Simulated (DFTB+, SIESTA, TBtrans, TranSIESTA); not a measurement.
# C chain with one bond drawn out by 0.8 Å: electron transport, part 3 of 4

A study of how the conductance of C chain with one bond drawn out by 0.8 Å changes with the level of theory. The current runs along the third cell vector; the first and last atoms are layers of the leads.

SIESTA 5.4.2, TranSIESTA 5.4.2, TBtrans 5.4.2, DFTB+ 25.1 with libNEGF and DFTB+ 25.1; PBE, numerical atomic orbitals (DZP), PseudoDojo norm-conserving files converted to PSML; other levels are named step by step (the session's first sound run).

So far, transmission at the Fermi level: step 4 (T(E) at 0 V, case PBE, DZP) 0.494; step 6 (case basis SZP) 0.457. Also open channels of the lead: step 4 2.00; step 6 2.00.

### Step 8. T(E) at 0 V, case DFTB, mio

Level of this step: DFTB with the mio-1-1 Slater-Koster set, self-consistent charges, non-equilibrium Green functions with a Poisson solver (DFTB+).

Changed here: DFTB, mio. A cheaper Hamiltonian on the same geometry shows what the approximation costs. The hoppings are cut so that a layer touches its neighbours alone. The energy range is centred on the contact run's Fermi level.

dftb_in.hsd reads:

```
Geometry = GenFormat {
  <<< "geo.gen"
}
Transport {
  Device {
    AtomRange = 1 16
    FirstLayerAtoms = 1 7 11
  }
  Contact {
    Id = "source"
    AtomRange = 17 28
    Potential [eV] = 0
    Temperature [K] = 300
  }
  Contact {
    Id = "drain"
    AtomRange = 29 40
    Potential [eV] = 0
    Temperature [K] = 300
  }
  Task = UploadContacts {}
}
Hamiltonian = DFTB {
  SCC = Yes
  SccTolerance = 1e-05
  MaxSccIterations = 250
  Mixer = Broyden {
    MixingParameter = 0.05
  }
  SlaterKosterFiles = Type2FileNames {
    Prefix = "skf/"
    Separator = "-"
    Suffix = ".skf"
  }
  MaxAngularMomentum {
    C = "p"
  }
  TruncateSKRange = {
    SKMaxDistance [Angstrom] = 5.76
    HardCutoff = Yes
  }
  Filling = Fermi {
    Temperature [K] = 300
  }
  Electrostatics = Poisson {
    PoissonBox [Angstrom] = 14.00 14.00 21.28
    MinimalGrid [Angstrom] = 0.5 0.5 0.5
    PoissonAccuracy = 1e-6
    SavePotential = Yes
  }
  Solver = GreensFunction {
    Delta = 1e-05
    ContourPoints = 20 20
    LowestEnergy [eV] = -40.0
    RealAxisStep [eV] = 0.02
    EnclosedPoles = 3
  }
}
Analysis {
  TunnelingAndDos {
    EnergyRange [eV] = -6.9659 -2.9659
    EnergyStep [eV] = 0.025
    Delta = 1e-05
    Region {
      Atoms = 7:10
      Label = "channel"
    }
  }
}
ParserOptions {
  ParserVersion = 14
}
```

geo.gen reads:

```
40 C
  C
   1 1     4.500000     4.500000     0.640000
   2 1     4.500000     4.500000     1.920000
   3 1     4.500000     4.500000     3.200000
   4 1     4.500000     4.500000     4.480000
   5 1     4.500000     4.500000     5.760000
   6 1     4.500000     4.500000     7.040000
   7 1     4.500000     4.500000     8.320000
   8 1     4.500000     4.500000     9.600000
   9 1     4.500000     4.500000    11.680000
  10 1     4.500000     4.500000    12.960000
  11 1     4.500000     4.500000    14.240000
  12 1     4.500000     4.500000    15.520000
  13 1     4.500000     4.500000    16.800000
  14 1     4.500000     4.500000    18.080000
  15 1     4.500000     4.500000    19.360000
  16 1     4.500000     4.500000    20.640000
  17 1     4.500000     4.500000    -7.040000
  18 1     4.500000     4.500000    -5.760000
  19 1     4.500000     4.500000    -4.480000
  20 1     4.500000     4.500000    -3.200000
  21 1     4.500000     4.500000    -1.920000
  22 1     4.500000     4.500000    -0.640000
  23 1     4.500000     4.500000   -14.720000
  24 1     4.500000     4.500000   -13.440000
  25 1     4.500000     4.500000   -12.160000
  26 1     4.500000     4.500000   -10.880000
  27 1     4.500000     4.500000    -9.600000
  28 1     4.500000     4.500000    -8.320000
  29 1     4.500000     4.500000    21.920000
  30 1     4.500000     4.500000    23.200000
  31 1     4.500000     4.500000    24.480000
  32 1     4.500000     4.500000    25.760000
  33 1     4.500000     4.500000    27.040000
  34 1     4.500000     4.500000    28.320000
  35 1     4.500000     4.500000    29.600000
  36 1     4.500000     4.500000    30.880000
  37 1     4.500000     4.500000    32.160000
  38 1     4.500000     4.500000    33.440000
  39 1     4.500000     4.500000    34.720000
  40 1     4.500000     4.500000    36.000000
```

Started as:

```
$ OMP_NUM_THREADS=1 dftb+ > mio11.v0.out
```

Log:

```text
|  DFTB+ development version (commit: a23bfb2)
[...]
WARNING!
-> Missing Fermi level - required to be set in solver block or read from a contact shift file
[...]
WARNING!
-> Missing Fermi level - required to be set in solver block or read from a contact shift file
[...]
WARNING!
-> Artificially truncating the SK table, this is normally a bad idea!
[...]
(negf_init) CONTACT INFO #1 "source"
[...]
Potential (with built-in):          0.0000000000 H            0.0000 eV
[...]
iSCC Total electronic   Diff electronic      SCC error
[...]
20   -0.28683248E+02   -0.65958731E-03    0.42433414E-03
[...]
Number of cycles executed =  3/ 60
[...]
iSCC Total electronic   Diff electronic      SCC error
   21   -0.28683464E+02   -0.20984962E-03    0.55598778E-04
[...]
Number of cycles executed =  2/ 60
[...]
iSCC Total electronic   Diff electronic      SCC error
[...]
22   -0.28683439E+02   -0.21673091E-03    0.39027764E-06
[...]
Total Energy:                      -26.8482164344 H         -730.5771 eV
[...]
CALCULATION OF COHERENT TRANSMISSION: 161 points  parallelized on 1 processes
  contacts:   1  2 current:    0.00000E+00 A
```

One spin. Transmission against energy, zero at the Fermi level:

```csv
energy (eV),transmission
-2.000,0.172
-1.900,0.176
-1.800,0.179
-1.700,0.183
-1.600,0.186
-1.500,0.189
-1.400,0.192
-1.300,0.195
-1.200,0.197
-1.100,0.200
-1.000,0.201
-0.900,0.203
-0.800,0.204
-0.700,0.205
-0.600,0.206
-0.500,0.206
-0.425,0.206
-0.400,0.206
-0.300,0.206
-0.200,0.206
-0.100,0.205
0.000,0.204
0.100,0.204
0.200,0.203
0.300,0.202
0.400,0.201
0.500,0.200
0.600,0.199
0.700,0.198
0.800,0.197
0.900,0.197
1.000,0.196
1.100,0.195
1.200,0.195
1.300,0.194
1.400,0.193
1.500,0.193
1.600,0.192
1.700,0.192
1.800,0.191
1.900,0.190
2.000,0.190
```

The conductance is 0.204 G0, 0.41 times that of the case PBE, DZP.

### Step 9. T(E) at 0 V, case DFTB without charge response

This step: DFTB with the cp2k-nonscc Slater-Koster set, no charge response, Green functions (DFTB+ 25.1 with libNEGF).

Changed here: DFTB without charge response. A cheaper Hamiltonian on the same geometry shows what the approximation costs. The hoppings are cut so that a layer touches its neighbours alone. The energy range is centred on the contact run's Fermi level.

dftb_in.hsd reads:

```
Geometry = GenFormat {
  <<< "geo.gen"
}
Transport {
  Device {
    AtomRange = 1 16
    FirstLayerAtoms = 1 7 11
  }
  Contact {
    Id = "source"
    AtomRange = 17 28
    Potential [eV] = 0
    Temperature [K] = 300
  }
  Contact {
    Id = "drain"
    AtomRange = 29 40
    Potential [eV] = 0
    Temperature [K] = 300
  }
  Task = UploadContacts {}
}
Hamiltonian = DFTB {
  SCC = No
  SlaterKosterFiles = Type2FileNames {
    Prefix = "skf/"
    Separator = "-"
    Suffix = ".skf"
  }
  MaxAngularMomentum {
    C = "p"
  }
  PolynomialRepulsive = SetForAll { Yes }
  TruncateSKRange = {
    SKMaxDistance [Angstrom] = 5.76
    HardCutoff = Yes
  }
  Filling = Fermi {
    Temperature [K] = 300
  }
  Solver = TransportOnly {}
}
Analysis {
  TunnelingAndDos {
    EnergyRange [eV] = -7.0591 -3.0591
    EnergyStep [eV] = 0.025
    Delta = 1e-05
    Region {
      Atoms = 7:10
      Label = "channel"
    }
  }
}
ParserOptions {
  ParserVersion = 14
}
```

geo.gen is that of step 8.

Started as:

```
$ OMP_NUM_THREADS=1 dftb+ > cp2knonscc.v0.out
```

Log:

```text
|  DFTB+ development version (commit: a23bfb2)
[...]
WARNING!
-> Missing Fermi level - required to be set in solver block or read from a contact shift file
[...]
WARNING!
-> Missing Fermi level - required to be set in solver block or read from a contact shift file
[...]
WARNING!
-> Artificially truncating the SK table, this is normally a bad idea!
[...]
(negf_init) CONTACT INFO #1 "source"
[...]
(negf_init) CONTACT INFO #2 "drain"
[...]
Number of poles:            3
[...]
Mode:                        Static calculation
Self consistent charges:     No
[...]
Electronic solver:           Transport Only (no energies)
[...]
Included shells:             C:  s, p
[...]
***  Geometry step: 0
[...]
Number of PLs: 3
[...]
CALCULATION OF COHERENT TRANSMISSION: 161 points  parallelized on 1 processes
  contacts:   1  2 current:    0.00000E+00 A
```

One spin. Transmission against energy, zero at the Fermi level:

| energy (eV) | transmission |
| --- | --- |
| -2.000 | 0.171 |
| -1.900 | 0.173 |
| -1.800 | 0.174 |
| -1.700 | 0.175 |
| -1.600 | 0.176 |
| -1.500 | 0.177 |
| -1.400 | 0.178 |
| -1.300 | 0.179 |
| -1.200 | 0.179 |
| -1.100 | 0.180 |
| -1.000 | 0.180 |
| -0.900 | 0.181 |
| -0.800 | 0.181 |
| -0.700 | 0.181 |
| -0.600 | 0.181 |
| -0.500 | 0.181 |
| -0.450 | 0.181 |
| -0.400 | 0.181 |
| -0.300 | 0.181 |
| -0.200 | 0.181 |
| -0.100 | 0.181 |
| 0.000 | 0.181 |
| 0.100 | 0.180 |
| 0.200 | 0.180 |
| 0.300 | 0.179 |
| 0.400 | 0.179 |
| 0.500 | 0.178 |
| 0.600 | 0.178 |
| 0.700 | 0.177 |
| 0.800 | 0.177 |
| 0.900 | 0.176 |
| 1.000 | 0.175 |
| 1.100 | 0.174 |
| 1.200 | 0.173 |
| 1.300 | 0.172 |
| 1.400 | 0.171 |
| 1.500 | 0.171 |
| 1.600 | 0.169 |
| 1.700 | 0.168 |
| 1.800 | 0.167 |
| 1.900 | 0.166 |
| 2.000 | 0.165 |

The conductance is 0.181 G0, 0.37 times that of the case PBE, DZP.

### Step 10. The junction as a periodic cell, case GFN1-xTB

This step: GFN1-xTB Hamiltonian of the periodic cell between leads' self-energies (DFTB+ 25.1).

Changed here: GFN1-xTB. A cheaper Hamiltonian on the same geometry shows what the approximation costs. The periodic cell gives self-consistent charges, from which the Hamiltonian is then written out; one principal layer of the lead was run in the same way.

dftb_in.hsd reads:

```
Geometry = GenFormat {
  <<< "geo.gen"
}
Hamiltonian = xTB {
  Method = "GFN1-xTB"
  SccTolerance = 1e-06
  MaxSccIterations = 300
  Mixer = Broyden {
    MixingParameter = 0.1
  }
  Filling = Fermi {
    Temperature [K] = 300
  }
  KPointsAndWeights = SupercellFolding {
    1 0 0
    0 1 0
    0 0 2
    0.0 0.0 0.0
  }
}
Options {
  WriteChargesAsText = Yes
}
Analysis {
  MullikenAnalysis = Yes
  PrintForces = Yes
}
ParserOptions {
  ParserVersion = 14
}
```

geo.gen reads:

```
16 S
  C
   1 1     4.500000     4.500000     0.640000
   2 1     4.500000     4.500000     1.920000
   3 1     4.500000     4.500000     3.200000
   4 1     4.500000     4.500000     4.480000
   5 1     4.500000     4.500000     5.760000
   6 1     4.500000     4.500000     7.040000
   7 1     4.500000     4.500000     8.320000
   8 1     4.500000     4.500000     9.600000
   9 1     4.500000     4.500000    11.680000
  10 1     4.500000     4.500000    12.960000
  11 1     4.500000     4.500000    14.240000
  12 1     4.500000     4.500000    15.520000
  13 1     4.500000     4.500000    16.800000
  14 1     4.500000     4.500000    18.080000
  15 1     4.500000     4.500000    19.360000
  16 1     4.500000     4.500000    20.640000
  0.0 0.0 0.0
  9.000000 0.000000 0.000000
  0.000000 9.000000 0.000000
  0.000000 0.000000 21.280000
```

Started as:

```
$ OMP_NUM_THREADS=1 dftb+ > dftb.out
```

Log:

```text
|  DFTB+ development version (commit: a23bfb2)
[...]
WARNING!
-> Dipole printed for extended system : value printed is not well defined
[...]
Mode:                        Static calculation
Self consistent charges:     Yes
SCC-tolerance:                 0.100000E-05
Max. scc iterations:                    300
[...]
Electronic solver:           Relatively robust
Mixer:                       Broyden mixer
[...]
-> parametrization:          GFN1-xTB
-> repulsion:                Yes
-> dispersion:               Yes
-> halogen bonding:          Yes
-> electrostatics:           Yes
   -> isotropic:             Yes
   -> anisotropic:           No
   -> third-order:           Yes
[...]
Included shells:             C:  s, p
[...]
***  Geometry step: 0
 iSCC Total electronic   Diff electronic      SCC error
    1   -0.34166316E+02    0.00000000E+00    0.93007005E+00
    2   -0.34171217E+02   -0.34166316E+02    0.83714113E+00
    3   -0.34163094E+02   -0.49006183E-02    0.13305458E+00
    4   -0.34170388E+02    0.81230871E-02    0.47456043E-01
    5   -0.34171759E+02   -0.72945092E-02    0.59241023E-02
    6   -0.34171790E+02   -0.13705638E-02    0.22788967E-02
    7   -0.34171791E+02   -0.31121115E-04    0.11397780E-02
    8   -0.34171791E+02   -0.87547809E-06    0.11394399E-03
    9   -0.34171791E+02   -0.43589484E-06    0.81042955E-04
   10   -0.34171791E+02   -0.10112956E-07    0.63470009E-04
   11   -0.34171791E+02   -0.65429617E-09    0.21869269E-04
   12   -0.34171791E+02   -0.26098235E-10    0.11509028E-05
[...]
13   -0.34171791E+02   -0.86622265E-10    0.56697923E-06
Total Energy:                      -33.2016147948 H         -903.4619 eV
Extrapolated to 0K:                -33.2016147964 H         -903.4619 eV
Total Mermin free energy:          -33.2016147979 H         -903.4619 eV
```

Numbers from this step:

```
Fermi energy : -10.15 eV
```

### Step 11. Transmission at zero bias, case GFN1-xTB

run.py reads:

```python
import json, re
import numpy as np
from numpy.linalg import inv, eigh, eigvalsh

Ha = 27.211386
n_lead, slices = 6, [0, 6, 10]      # atoms of a principal layer; first atom of each slice of the device
order = list(range(16))      # atoms of the device by height
energies = np.arange(-2.0125, 2.0125 + 1e-9, 0.025)
eta, temperature, mesh, align = 0.0001, 300, (1, 1), True


def read(path):
    """Blocks (atom, neighbour, cell, matrix) of hamreal1.dat or overreal.dat."""
    words = re.sub(r'#.*', '', open(path).read()).split()
    n = int(words[0])
    norb = [int(w) for w in words[3:1 + 3 * n:3]]
    blocks, i = [], 1 + 3 * n
    while i < len(words):
        a, b, cell = int(words[i]) - 1, int(words[i + 2]) - 1, [int(w) for w in words[i + 3:i + 6]]
        m = np.array(words[i + 6:i + 6 + norb[a] * norb[b]], float).reshape(norb[a], norb[b])
        blocks.append((a, b, cell, m))
        i += 6 + m.size
    return np.r_[0, np.cumsum(norb)], blocks


def matrix(data, k, R):
    """The block between cell 0 and cell R along the current, at wave vector k across it."""
    at, blocks = data
    M = np.zeros((at[-1], at[-1]), complex)
    for a, b, c, m in blocks:
        phase = np.exp(2j * np.pi * (k[0] * c[0] + k[1] * c[1]))
        if c[2] == R:
            M[at[a]:at[a + 1], at[b]:at[b + 1]] += m * phase
        if c[2] == -R and a != b:      # a pair of unlike atoms is listed once
            M[at[b]:at[b + 1], at[a]:at[a + 1]] += m.T * phase.conjugate()
    return M


def fermi_level(folder):
    return float(re.search(r'Fermi level:.*H +(\S+) eV', open(folder + '/detailed.out').read())[1])


def surface(a0, a1):
    es, e, a, b = a0.copy(), a0.copy(), a1[0].copy(), a1[1].copy()
    for _ in range(200):
        g = inv(e)
        ag, bg = a @ g, b @ g
        es, e = es - ag @ b, e - ag @ b - bg @ a
        a, b = -ag @ a, -bg @ b
        if abs(a).max() < 1e-11:
            break
    return inv(es)


files = {f: [read(f'{f}/{x}') for x in ('hamreal1.dat', 'overreal.dat')] for f in ('lead', 'device')}
fermi = fermi_level('device')
at = files['device'][0][0]
cut = [np.concatenate([np.arange(at[a], at[a + 1]) for a in order[i:j]]) for i, j in zip(slices, slices[1:] + [len(order)])]
points = [(i, j) for i in range(mesh[0]) for j in range(mesh[1]) if (i, j) <= (-i % mesh[0], -j % mesh[1])]
weights = [(1 if (i, j) == (-i % mesh[0], -j % mesh[1]) else 2) / (mesh[0] * mesh[1]) for i, j in points]
T, N, top, tail, dropped = np.zeros(len(energies)), np.zeros(len(energies)), np.zeros((3, len(energies))), 0.0, 0.0
for (i, j), w in zip(points, weights):
    k = (i / mesh[0], j / mesh[1])
    H, S = Ha * matrix(files['device'][0], k, 0), matrix(files['device'][1], k, 0)
    (H0, H1, H2), (S0, S1) = [Ha * matrix(files['lead'][0], k, R) for R in range(3)], [matrix(files['lead'][1], k, R) for R in range(2)]
    n = len(H0)
    shift = np.mean(np.diag(H)[:n] - np.diag(H0)).real if align else fermi - fermi_level('lead')
    H0, H1, zero = H0 + shift * S0, H1 + shift * S1, fermi_level('lead') + shift
    tail = max(tail, abs(H2).max())
    dropped = max([dropped] + [abs(H[np.ix_(a, b)]).max() for a, b in zip(cut, cut[2:])])
    for m, e in enumerate(energies):
        z = zero + e + 1j * eta
        a0, up, down = z * S0 - H0, z * S1 - H1, z * S1.conj().T - H1.conj().T
        sl, sr = down @ surface(a0, (down, up)) @ up, up @ surface(a0, (up, down)) @ down
        gl, gr = 1j * (sl - sl.conj().T), 1j * (sr - sr.conj().T)
        A = (zero + e) * S - H
        g = g1 = inv(A[np.ix_(cut[0], cut[0])] - sl)
        for a, b in zip(cut, cut[1:]):
            v = A[np.ix_(a, b)]
            g = inv(A[np.ix_(b, b)] - v.conj().T @ g @ v - (sr if b is cut[-1] else 0))
            g1 = -g1 @ v @ g
        x, u = eigh(gl)
        root = u * np.sqrt(x.clip(0))
        t = eigvalsh(root.conj().T @ g1 @ gr @ g1.conj().T @ root)[::-1].clip(0)
        bulk = inv(a0 - sl - sr)
        T[m] += w * t.sum()
        N[m] += w * np.trace(gl @ bulk @ gr @ bulk.conj().T).real
        top[:, m] += w * t[:3]

print(f'orbitals: device {at[-1]}, principal layer {n}; slices {len(cut)}; k points {len(points)}')
print(f'Fermi level of the device cell {fermi:.4f} eV; shift of the lead {shift:.4f} eV; zero of energy (Fermi level of the lead) {zero:.4f} eV')
print(f'largest element left out: past the next layer of the lead {tail:.1e} eV, between slices {dropped:.1e} eV')
print('  E-E_F (eV)   T (one spin)   channels   three largest eigenchannels')
for row in zip(energies, T, N, *top):
    print('%10.3f  %12.4e  %9.4f  %10.3e %10.3e %10.3e' % row)
kT = 8.617333e-5 * temperature
fine = np.linspace(energies[0], energies[-1], 6001)
y = np.exp(np.interp(fine, energies, np.log(T + 1e-30)))
f = 1 / (1 + np.exp(np.clip(fine / kT, -200, 200)))
G = np.trapezoid(y * f * (1 - f) / kT, fine)
seebeck = -np.trapezoid(y * f * (1 - f) / kT * fine, fine) / (G * temperature) * 1e6
print(f'conductance at {temperature} K: {G:.5g} G0 a cell; thermopower {seebeck:.4g} uV/K')
json.dump(dict(E=energies.tolist(), T=T.tolist(), N=N.tolist(), top=top.tolist(), G=G, seebeck=seebeck, tail=tail, dropped=dropped,
               shift=shift, orbitals=int(at[-1]), lead=n), open('result.json', 'w'))
```

device/dftb_in.hsd, as its differences from dftb_in.hsd of step 10:

```diff
@@ -19,9 +19,7 @@
   }
+  ReadInitialCharges = Yes
 }
 Options {
-  WriteChargesAsText = Yes
-}
-Analysis {
-  MullikenAnalysis = Yes
-  PrintForces = Yes
+  ReadChargesAsText = Yes
+  WriteRealHS = Yes
 }
```

Started as:

```
$ (cd lead && OMP_NUM_THREADS=1 dftb+ > dump.out)
$ (cd device && OMP_NUM_THREADS=1 dftb+ > dump.out)
$ OMP_NUM_THREADS=1 python run.py
```

Log:

```text
orbitals: device 64, principal layer 24; slices 3; k points 1
Fermi level of the device cell -10.1549 eV; shift of the lead -0.0165 eV; zero of energy (Fermi level of the lead) -10.1708 eV
largest element left out: past the next layer of the lead 5.6e-10 eV, between slices 1.7e-06 eV
  E-E_F (eV)   T (one spin)   channels   three largest eigenchannels
    -2.013    1.9539e-01     1.9995   9.770e-02  9.770e-02  1.385e-17
    -1.988    1.9646e-01     1.9995   9.823e-02  9.823e-02  4.439e-19
    -1.963    1.9750e-01     1.9995   9.875e-02  9.875e-02  3.002e-17
    -1.938    1.9853e-01     1.9995   9.926e-02  9.926e-02  9.532e-18
    -1.913    1.9953e-01     1.9995   9.977e-02  9.977e-02  2.281e-17
[... further lines left out ...]
     1.912    2.2623e-01     1.9997   1.131e-01  1.131e-01  2.276e-17
     1.937    2.2587e-01     1.9997   1.129e-01  1.129e-01  7.103e-18
     1.962    2.2550e-01     1.9997   1.128e-01  1.128e-01  4.359e-20
     1.987    2.2513e-01     1.9997   1.126e-01  1.126e-01  2.069e-18
     2.012    2.2475e-01     1.9997   1.124e-01  1.124e-01  1.407e-17
conductance at 300 K: 0.23835 G0 a cell; thermopower -0.07936 uV/K
```

One spin. Transmission against energy, zero at the Fermi level:

| energy (eV) | transmission |
| --- | --- |
| -1.988 | 0.196 |
| -1.913 | 0.200 |
| -1.812 | 0.203 |
| -1.712 | 0.207 |
| -1.613 | 0.210 |
| -1.512 | 0.213 |
| -1.413 | 0.216 |
| -1.312 | 0.219 |
| -1.212 | 0.222 |
| -1.113 | 0.224 |
| -1.012 | 0.227 |
| -0.912 | 0.229 |
| -0.812 | 0.230 |
| -0.713 | 0.232 |
| -0.613 | 0.234 |
| -0.512 | 0.235 |
| -0.412 | 0.236 |
| -0.312 | 0.237 |
| -0.212 | 0.237 |
| -0.113 | 0.238 |
| -0.013 | 0.238 |
| 0.113 | 0.239 |
| 0.212 | 0.239 |
| 0.312 | 0.239 |
| 0.412 | 0.238 |
| 0.512 | 0.238 |
| 0.613 | 0.238 |
| 0.713 | 0.237 |
| 0.812 | 0.237 |
| 0.912 | 0.236 |
| 0.988 | 0.236 |
| 1.113 | 0.235 |
| 1.212 | 0.234 |
| 1.288 | 0.233 |
| 1.413 | 0.232 |
| 1.488 | 0.232 |
| 1.613 | 0.230 |
| 1.712 | 0.229 |
| 1.788 | 0.228 |
| 1.913 | 0.226 |
| 1.988 | 0.225 |

The conductance is 0.238 G0, 0.48 times that of the case PBE, DZP. The largest eigenchannels at the Fermi level pass 0.12 and 0.12.

(Part 3 of 4 ends here.)

[Logs are printed without paths, hosts, clocks, repeated set-up lines and the standing remarks that a program may print on its own settings, such as how far it seeks lower states.]

[Hosts, paths, dates, database ids (printed as entryN), source tags and the programs' standing remarks are cut or masked in the printed files.]

[The hand estimate by Mott's formula is printed only where it lies within 25 % of the full integral.]
